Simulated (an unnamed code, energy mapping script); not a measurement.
## Spin model of CrI2 in a distorted CdI2 structure from collinear orders

Aim: the exchange couplings of CrI2 in a distorted CdI2 structure from the energies of a few collinear orders, and the ordering temperature that they give.

Program: the unnamed code. Level of theory: PBE with U = 3.5 eV on Cr d, ortho-atomic projectors; plane waves, U on orthogonalised atomic orbitals unless named otherwise, collinear spin, no spin–orbit coupling. Results are calculated unless marked as measured.

## (1) The starting structure

It takes space group C2/m (No. 12, monoclinic). The conventional cell has a = 6.920 Å, b = 4.218 Å, c = 6.633 Å, α = 90.00°, β = 91.68°, γ = 90.00°. Nearest to Cr lie 6 I at 2.75 to 2.95 Å. Nearest to I lie 3 Cr at 2.75 to 2.95 Å. CdI2 prototype, lattice guessed from radii. Farther neighbours and most contacts between anions are not listed.

This cell was built for the study (CdI2 prototype, lattice guessed from radii), not taken from an experiment; the compound need not form in this structure.

The cell was relaxed beforehand in the unnamed code under PBE with U = 2.8 eV on Cr d, ortho-atomic projectors, D3(BJ) dispersion, from parallel moments.

A Hubbard U penalises fractional filling of the shell. It raises the cost of virtual hops to the neighbours, so couplings that rest on such hops usually weaken.

## (2) A first run with parallel moments

One run in the crystal's own cell, under PBE with U = 3.32 eV on Cr d, ortho-atomic projectors, shows which elements keep a moment. Transition or f elements with 0.3 μB or more enter the spin model; moments induced on other atoms do not.

Contents of input.yaml:

```yaml
crystal:
  lattice:
    - [4.050920958, -0.096700841, 0.050933383]
    - [-2.109255083, 3.653278591, 0.0]
    - [0.084040207, 0.048521412, 6.632278193]
  atoms:
    - { symbol: Cr, position: [0.0, 0.0, 0.0], spin: 3.0 }
    - { symbol: I, position: [0.349625218, 0.674812609, 0.247295435] }
    - { symbol: I, position: [0.650374782, 0.325187391, 0.752704565] }
magnetization:
  spin_polarized: true
kpoints:
  mp_grid: { grid: [7, 7, 4] }
hamiltonian:
  xc: pbe
  hubbard:
    sites: [{ species: Cr, l: d, u_eff: 3.32 }]
    projectors: ortho-atomic
scf:
  occupations: { method: fermi_dirac, width: 0.05 }
output:
  eigenvalues: true
```

The run is started by

```sh
$ dft run input.yaml --threads 4 --pin off --max-ram 8192MiB --backend cpu --events-out ev --progress --plain --runs-dir out
```

Numbers of over 12 decimals in the logs are rounded to 6 here.

Output:

```text
Engine: dft, aarch64-unknown-linux-gnu
Pseudopotentials: kind: paw
Pseudopotential: Cr, paw, valence charge 14, recommended cutoff 420 eV (normal), Cr.paw
Pseudopotential: I, paw, valence charge 17, recommended cutoff 420 eV (normal), I.paw
Functional definition: PBE
  parameter kappa = 0.804
  parameter beta = 0.066725
  exchange = pbe_x(kappa = kappa, mu = beta*pi^2/3)
  correlation = pbe_c(beta = beta)
Crystal: 3 atoms, lattice volume = 96.778 Å³
Basis set: ecut = 420 eV, 1881 PW (Γ)
Bands: 31, of which v1, the nominal top of the filled ones, is band 24 counted from 1 (23 counted from 0)
Symmetry: 4 space group operations
Space group: C2/m (ITA 12), of the structure as read, at distance tolerance 4.6e-5 Å
Magnetic group: BNS 12.58 (UNI 65), of the structure as read, at distance tolerance 4.6e-5 Å
k-points: 60 of 196
Non-local potential: Cr, projectors of the file, l = 0: 3, l = 1: 2, l = 2: 3, l = 3: 1
Non-local potential: I, projectors of the file, l = 0: 2, l = 1: 2, l = 2: 2, l = 3: 2
PAW form: soft (Blöchl's): semilocal exchange-correlation on the pseudo side does not see the compensation charge
PAW one-centre angular grid: Cr, 590 points (default); XC on 64 Gauss nodes
PAW one-centre angular grid: I, 590 points (default); XC on 64 Gauss nodes
Initial density: superposition of atomic densities (chi_scale 0.1, normalization cell, long waves kept (reshape's long-wave potential 0.09 eV rms))
Starting moments: Σ|m| = 3 μB on 1 of 3 sites
Initial wavefunctions: pseudopotential atomic-orbital guess
Functional: x = pbe(κ = 0.804, μ = 0.219515), c = pbe(β = 0.066725)
SCF iter   1: F=—  HF=-18402.983363 eV  |F-HF|=—  |Δ(HF+E_count)|=         —  Δρ=5.01e-2 (↑5.01e-2 ↓2.22e-2)  dr2=4.85e0  dr2_m=8.94e-1  M=4.000 μB ∫|m|=4.495 μB  β_m=1.00  ethr=3.10e-3  ⟨swp⟩=7.2  Hψ=16602  notcnv=0
preconditioner: auto → Kerker (q_TF=auto, 2.427 Å⁻¹)  [metal: Δε(μ)=0.021 eV  Ē_g=8.613 eV  σ=0.050 eV  W_gap=0.10  n_scr=22 (ndim 8)  ℏωp=16.9 eV  f_vac=0.059  D(μ)=2.42/eV (n_scr^D=22)]
spin=Collinear: Kerker preconditioning applied to the charge; magnetization (m = ρ↑ − ρ↓) channel mixes plain (no charge-response kernel on spin).
SCF iter   2: F=—  HF=-18402.880982 eV  |F-HF|=—  |Δ(HF+E_count)|=   1.02e-1  Δρ=1.32e-2 (↑1.32e-2 ↓1.01e-2)  dr2=1.62e0  dr2_m=1.42e-2  M=4.000 μB ∫|m|=4.639 μB  β_m=1.00  ethr=3.10e-3  ⟨swp⟩=2.5  Hψ=6168  notcnv=0  defer=173
SCF iter   3: F=—  HF=-18402.985996 eV  |F-HF|=—  |Δ(HF+E_count)|=   1.05e-1  Δρ=9.26e-3 (↑9.26e-3 ↓5.33e-3)  dr2=5.38e-1  dr2_m=7.53e-3  M=4.000 μB ∫|m|=4.623 μB  β_m=1.00  ethr=3.10e-3  ⟨swp⟩=2.2  Hψ=4302  notcnv=0  defer=173
[...]
SCF iter  22: F=-18403.270448 eV  HF=-18403.270448 eV  |F-HF|=1.26e-9  |Δ(HF+E_count)|=   1.30e-8  Δρ=5.13e-6 (↑5.13e-6 ↓1.86e-6)  dr2=5.94e-8  dr2_m=5.38e-9  M=4.000 μB ∫|m|=4.417 μB  β_m=0.98  ethr=2.08e-10  ⟨swp⟩=6.1  Hψ=13484  notcnv=0
SCF iter  23: F=-18403.270448 eV  HF=-18403.270448 eV  |F-HF|=2.51e-9  |Δ(HF+E_count)|=   2.15e-8  Δρ=1.06e-6 (↑1.06e-6 ↓6.86e-7)  dr2=4.56e-9  dr2_m=1.30e-10  M=4.000 μB ∫|m|=4.417 μB  ethr=1.24e-10  ⟨swp⟩=1.1  Hψ=9138  notcnv=0
SCF 1 converged in 23 iterations: F = -18403.270448 eV  dr2 = 4.56e-9
[...]
Symmetry: 2 space group operations
k-points: 99 of 196
[...]
Starting moments: Σ|m| = 3 μB on 1 of 3 sites; this step starts from the density that it was given
[...]
spin=Collinear: Resta preconditioning applied to the charge; magnetization (m = ρ↑ − ρ↓) channel mixes plain (no charge-response kernel on spin).
[...]
an SCF along what the orbitals of the run's state read of its open shells (or to have them read: on a GPU, or by another smearing), with 2 of the crystal's symmetry operations given up (99 k-points in place of 60), reached no lower state that the run goes on to. This is no proof of a minimum
SCF converged after 23 iterations
an eigenvalue changed by more than its tolerance at an iteration that met the thresholds in force, so the SCF went on 1 time: the last check found none over its tolerance
Magnetization: 4.0000 μB (26.0000 up, 22.0000 down)
Absolute magnetization: 4.4197 μB (∫|ρ↑−ρ↓|, with the PAW one-centre terms)
Spin contamination: 0.1145 ħ² per cell (⟨S²⟩ above its minimum at these occupations)
Per-site moments (μB) at R_I (Å): [(3.766189, 1.132566), (-0.073641, 1.132566), (-0.073641, 1.132566)]
Free energy (F): -18403.270448 eV
Harris-Foulkes:  -18403.270448 eV  (|F-HF|=2.51e-9)
Internal energy: -18403.269516 eV  (E = F + TS)
E sigma→0 (E₀):  -18403.269982 eV
Entropy (-TS):   -0.000932 eV (-0.311 meV/atom)
Fermi energy:    7.659422 eV
--- Per-component energies (eV) ---
  E_band       = -1027.821439
  E_kinetic    = 718.782641
  E_local      = -6075.942083  (includes V_loc(G=0)·N_el)
  E_nonlocal   = -95.057992
  E_hartree    = 2971.319237
  E_xc         = -393.098308
  E_vxc        = -431.641609  (∫ρ·V_xc dr)
  E_hubbard    = 0.933020  (on-site DFT+U / exact-exchange correction)
  E_vhub       = -5.984415  (the Hubbard potential's part of the band-sum identity)
  E_paw        = -10833.362821  (= ΣΔE_a)
  E_vpaw       = -1080.614583  (= ΣTr[D̂ρ^β])
  E_aug_tail   = 0.000333  (compensation charges beyond the density's cutoff)
  E_ewald      = -4696.843542
  E_smearing   = -0.000932  (= −TS)
  E_closure    = -0.000000  (closes the sum)
  Σ components = -18403.270448   (vs F -18403.270448, Δ=0.00e0)
--- Band table (eV; the first three rows and the last of 120) ---
  k-point 0 ↑: bands = [... 20 lower, 4.7605, 5.2741, 6.3379, 6.4408, 6.5991, 7.4193, 8.3856, 10.6595, ... 3 higher]
  k-point 1 ↑: bands = [... 20 lower, 4.7674, 5.2382, 5.8841, 6.3239, 6.3530, 7.5188, 8.4758, 11.2890, ... 3 higher]
  k-point 2 ↑: bands = [... 20 lower, 4.7887, 4.9511, 5.4375, 6.2443, 6.2768, 7.6071, 8.5595, 11.4886, ... 3 higher]
  k-point 59 ↓: bands = [... 20 lower, 5.4483, 5.5656, 10.8773, 11.2556, 11.4056, 11.5518, 11.8297, 11.9952, ... 3 higher]
Occupation matrices written to <dir>
```

Run time: 49 s. Hardware: 4 threads of Arm Neoverse V1, shared host; peak memory 1.6 GiB; 3.1 min of CPU time.

Spin moment in the sphere by atom:

```tsv
atom	spin moment in the sphere (μB)
Cr1	3.77
I2	-0.07
I3	-0.07
```

The run ends ferromagnetic; Cr carries the moments.

## (3) One set of occupation matrices for all orders

A corrected shell can settle in several orbital fillings. One parallel run, with an occupation width a fifth wider than the orders use, therefore is to supply the occupation matrices. All orders start from them.

input.yaml, the sections that differ from step 2:

```yaml
kpoints:
  mp_grid: { grid: [5, 5, 3] }
hamiltonian:
  xc: pbe
  hubbard:
    sites: [{ species: Cr, l: d, u_eff: 3.5 }]
    projectors: ortho-atomic
scf:
  occupations: { method: fermi_dirac, width: 0.06 }
# crystal, magnetization, output: as in step 2
```

Output:

```text
[...]
Crystal: 3 atoms, lattice volume = 96.778 Å³
Basis set: ecut = 420 eV, 1881 PW (Γ)
Bands: 31, of which v1, the nominal top of the filled ones, is band 24 counted from 1 (23 counted from 0)
Symmetry: 4 space group operations
[...]
k-points: 24 of 75
[...]
Starting moments: Σ|m| = 3 μB on 1 of 3 sites
[...]
SCF iter   1: F=—  HF=-18402.928301 eV  |F-HF|=—  |Δ(HF+E_count)|=         —  Δρ=5.07e-2 (↑5.07e-2 ↓2.24e-2)  dr2=4.87e0  dr2_m=9.22e-1  M=4.000 μB ∫|m|=4.534 μB  β_m=1.00  ethr=3.10e-3  ⟨swp⟩=7.3  Hψ=6671  notcnv=0
[...]
SCF iter  23: F=-18403.218380 eV  HF=-18403.218380 eV  |F-HF|=3.49e-9  |Δ(HF+E_count)|=   4.27e-8  Δρ=2.21e-6 (↑2.21e-6 ↓1.11e-6)  dr2=2.00e-8  dr2_m=5.71e-10  M=4.000 μB ∫|m|=4.433 μB  ethr=2.08e-10  ⟨swp⟩=5.8  Hψ=5326  notcnv=0
SCF 1 converged in 23 iterations: F = -18403.218380 eV  dr2 = 2.00e-8
[...]
Symmetry: 2 space group operations
k-points: 38 of 75
[...]
SCF converged after 23 iterations
Magnetization: 4.0000 μB (26.0000 up, 22.0000 down)
Absolute magnetization: 4.4355 μB (∫|ρ↑−ρ↓|, with the PAW one-centre terms)
[...]
Per-site moments (μB) at R_I (Å): [(3.773443, 1.132566), (-0.076615, 1.132566), (-0.076615, 1.132566)]
Free energy (F): -18403.218380 eV
[...]
Internal energy: -18403.216093 eV  (E = F + TS)
E sigma→0 (E₀):  -18403.217236 eV
Entropy (-TS):   -0.002287 eV (-0.762 meV/atom)
Fermi energy:    7.650984 eV
[...]
--- Band table (eV; the first three rows and the last of 48) ---
  k-point 0 ↑: bands = [... 20 lower, 4.7044, 5.2172, 6.3411, 6.4442, 6.6028, 7.3950, 8.3808, 10.6594, ... 3 higher]
  k-point 1 ↑: bands = [... 20 lower, 4.7316, 5.1354, 5.5873, 6.2852, 6.3171, 7.5405, 8.5133, 11.4136, ... 3 higher]
  k-point 2 ↑: bands = [... 20 lower, 4.5633, 4.8195, 5.6405, 5.9697, 6.1350, 7.2063, 8.3506, 11.7994, ... 3 higher]
  k-point 23 ↓: bands = [... 20 lower, 5.2802, 5.6086, 11.0507, 11.2109, 11.4473, 11.5973, 11.9017, 12.1871, ... 3 higher]
Occupation matrices written to <dir>
```

Wall time 19 s (4 threads); peak memory 0.82 GiB.

Read from the output:

```yaml
final_state: ferromagnetic
electrons_in_the_corrected_shells: 4.726 e
largest_moment: 3.773 μB
```

## (4) Run 1 (parallel; cell A, 6 atoms)

The parallel order is the zero of energy for this cell and mesh.

Contents of input.yaml:

```yaml
crystal:
  lattice:
    - [4.050920958, -0.096700841, 0.050933383]
    - [-0.167589208, 7.209856341, 0.050933383]
    - [-1.857625668, -3.508056338, 6.58134481]
  atoms:
    - { symbol: Cr, position: [0.0, 0.0, 0.0], spin: 3.0 }
    - { symbol: Cr, position: [0.5, 0.5, 0.0], spin: 3.0 }
    - { symbol: I, position: [0.135866631, 0.461054022, 0.247295435] }
    - { symbol: I, position: [0.635866631, 0.961054022, 0.247295435] }
    - { symbol: I, position: [0.864133369, 0.538945978, 0.752704565] }
    - { symbol: I, position: [0.364133369, 0.038945978, 0.752704565] }
magnetization:
  spin_polarized: true
kpoints:
  mp_grid: { grid: [5, 3, 3] }
hamiltonian:
  xc: pbe
  hubbard:
    sites:
      - { species: Cr, l: d, u_eff: 3.5 }
      - { site: 0, l: d, u_eff: 3.5, starting_ns: [{ spin: up, occupation_matrix: cr1_major }, { spin: down, occupation_matrix: cr1_minor }] }
      - { site: 1, l: d, u_eff: 3.5, starting_ns: [{ spin: up, occupation_matrix: cr1_major }, { spin: down, occupation_matrix: cr1_minor }] }
    projectors: ortho-atomic
    occupation_matrices:
      cr1_major:
        matrix:
          - [0.994, -0.008, -0.005, -0.004, -0.006]
          - [-0.008, 0.706, -0.165, -0.11, -0.194]
          - [-0.005, -0.165, 0.896, -0.067, -0.11]
          - [-0.004, -0.11, -0.067, 0.95, -0.074]
          - [-0.006, -0.194, -0.11, -0.074, 0.864]
      cr1_minor:
        matrix:
          - [0.027, 0.005, 0.003, -0.001, -0.002]
          - [0.005, 0.096, 0.018, 0.013, 0.05]
          - [0.003, 0.018, 0.076, 0.034, 0.013]
          - [-0.001, 0.013, 0.034, 0.054, 0.006]
          - [-0.002, 0.05, 0.013, 0.006, 0.061]
scf:
  occupations: { method: fermi_dirac, width: 0.05 }
output:
  eigenvalues: true
  write_density: true
  write_potential: true
  elf: true
  volumetric_format: npy
```

Output:

```text
[...]
Crystal: 6 atoms, lattice volume = 193.557 Å³
Basis set: ecut = 420 eV, 3779 PW (Γ)
Bands: 62, of which v1, the nominal top of the filled ones, is band 48 counted from 1 (47 counted from 0)
Symmetry: 4 space group operations
[...]
k-points: 23 of 45
[...]
Starting moments: Σ|m| = 6 μB on 2 of 6 sites
[...]
SCF iter   1: F=—  HF=-36806.305968 eV  |F-HF|=—  |Δ(HF+E_count)|=         —  Δρ=4.28e-2 (↑4.28e-2 ↓2.38e-2)  dr2=6.08e0  dr2_m=1.53e0  M=8.000 μB ∫|m|=8.684 μB  β_m=1.00  ethr=3.10e-3  ⟨swp⟩=7.5  Hψ=11563  notcnv=0  defer=28
[...]
SCF iter   7: F=—  HF=-36806.415276 eV  |F-HF|=—  |Δ(HF+E_count)|=   2.47e-2  Δρ=1.03e-3 (↑1.03e-3 ↓4.85e-4)  dr2=2.79e-3  dr2_m=2.98e-4  M=8.000 μB ∫|m|=8.902 μB  β_m=0.30  ethr=9.99e-6  ⟨swp⟩=2.0  Hψ=5099  notcnv=0  defer=251
[...]
spin-set hold released at iteration 7 (site moments contracting): the magnetisation degrees of freedom join the quasi-Newton model from the next iteration; the mixer history was flushed
SCF iter   8: F=—  HF=-36806.426833 eV  |F-HF|=—  |Δ(HF+E_count)|=   1.16e-2  Δρ=5.21e-4 (↑5.21e-4 ↓3.62e-4)  dr2=1.16e-3  dr2_m=5.58e-5  M=8.000 μB ∫|m|=8.902 μB  β_m=0.64  ethr=2.90e-6  ⟨swp⟩=2.1  Hψ=4133  notcnv=0  defer=249
[...]
SCF iter  15: F=-36806.440673 eV  HF=-36806.440673 eV  |F-HF|=5.25e-8  |Δ(HF+E_count)|=   2.75e-8  Δρ=4.85e-6 (↑4.85e-6 ↓1.24e-6)  dr2=8.24e-8  dr2_m=9.50e-9  M=8.000 μB ∫|m|=8.865 μB  ethr=1.04e-10  ⟨swp⟩=10.7  Hψ=13473  notcnv=0
SCF 1 converged in 15 iterations: F = -36806.440673 eV  dr2 = 8.24e-8
[...]
SCF converged after 15 iterations
Magnetization: 8.0000 μB (52.0000 up, 44.0000 down)
Absolute magnetization: 8.8703 μB (∫|ρ↑−ρ↓|, with the PAW one-centre terms)
[...]
Per-site moments (μB) at R_I (Å): [(3.773211, 1.132566), (3.773211, 1.132566), (-0.076506, 1.132566), (-0.076506, 1.132566), (-0.076506, 1.132566), (-0.076506, 1.132566)]
Free energy (F): -36806.440673 eV
[...]
Internal energy: -36806.438777 eV  (E = F + TS)
E sigma→0 (E₀):  -36806.439725 eV
Entropy (-TS):   -0.001895 eV (-0.316 meV/atom)
Fermi energy:    7.654431 eV
[...]
--- Specified on-site occupations, and those of the state reported ---
  electrons in the specified blocks: 9.4480 specified, 9.4508 found
  site 0 (l=d) ↑: largest change of an orbital's occupation 0.0033; electrons 4.4100 specified, 4.4099 found; spectral distance 0.0010
[...]
site 0 (l=d) ↓: largest change of an orbital's occupation 0.0012; electrons 0.3140 specified, 0.3155 found; spectral distance 0.0011
[...]
--- Band table (eV; the first three rows and the last of 46) ---
  k-point 0 ↑: bands = [... 44 lower, 5.2175, 5.2772, 5.6070, 6.3402, 6.4437, 6.6022, 7.1916, 7.3940, ... 10 higher]
  k-point 1 ↑: bands = [... 44 lower, 5.1360, 5.2326, 5.2781, 5.5866, 6.2844, 6.3166, 7.1549, 7.5396, ... 10 higher]
  k-point 2 ↑: bands = [... 44 lower, 5.3899, 5.6878, 5.7347, 6.0349, 6.1789, 6.4348, 6.7170, 6.9658, ... 10 higher]
  k-point 22 ↓: bands = [... 44 lower, 10.4549, 10.8289, 11.0023, 11.0566, 11.4236, 11.5752, 11.5871, 11.6342, ... 10 higher]
Occupation matrices written to <dir>
```

Wall time 17 s (4 threads); peak memory 0.89 GiB.

Spin moment in the sphere by atom:

```tsv
atom	spin moment in the sphere (μB)
Cr1	3.77
Cr2	3.77
I3	-0.08
I4	-0.08
I5	-0.08
I6	-0.08
```

The run ends ferromagnetic.

Spin density in the ab plane at fractional z = 0.000, with atoms of Cr within 0.2 Å of it.

Ten even steps from '_' (0.0 e/Å³) to '@' (5.3 e/Å³), each cell a mean:
```
##==..__________________::++
::..____________________..::
____________________________
____________________________
____________________________
____________________________
____________________________
____________________________
____________________________
____________......__________
__________..==++--..________
__________::##@@++::________
__________::**##==..________
__________..::::..__________
____________________________
____________________________
____________________________
____________________________
____________________________
____________________________
____________________________
....______________________..
++--..__________________::==
@@++..__________________--##
```
Columns run along a (4.1 Å), rows up along b (7.2 Å). Atoms in or near the plane, at fractional coordinates: Cr at (0.00, 0.00), Cr at (0.50, 0.50).

ELF in the ab plane at fractional z = 0.000, with atoms of Cr within 0.2 Å of it. It is the smooth field of the valence electrons, not physical close to the nuclei.

Ten even steps from '_' (0.09) to '@' (0.94), each cell a mean:
```
@@%%++..______________::##@@
##++::______........__..==##
::..______..::::::::..__..::
__________..::--::::..______
__________..::::::..________
....________......________..
::..__________..________..::
--::..________________..::::
::::..________....____..::::
....______::==++++::__....::
________::++%%%%##++..______
________--##@@@@@@**..______
________--**@@@@%%++..______
......__..==****==::______..
::::::..__..--::..______..::
--::::..________________..::
::::..__________________..::
....________......________..
..________..::::..__________
________..::----::..________
....____..::::::::..________
++++::__....::......____::==
@@%%==..______________::**%%
@@@@**::______________--##@@
```
Columns run along a (4.1 Å), rows up along b (7.2 Å). Atoms in or near the plane, at fractional coordinates: Cr at (0.00, 0.00), Cr at (0.50, 0.50).

(Continued in part 2 of 2.)

[Logs and program files are shortened in this print: banners, set-up blocks, solver, clock and traceback lines can be left out without a mark of their own.]

[Logs are printed without paths, hosts, clocks, repeated set-up lines and the standing remarks that a program may print on its own settings, such as how far it seeks lower states.]

[Hosts, paths, dates, database ids (printed as entryN), source tags and the programs' standing remarks are cut or masked in the printed files.]

[Where a cell is said to come from a database of computed structures, the database is the Materials Project.]
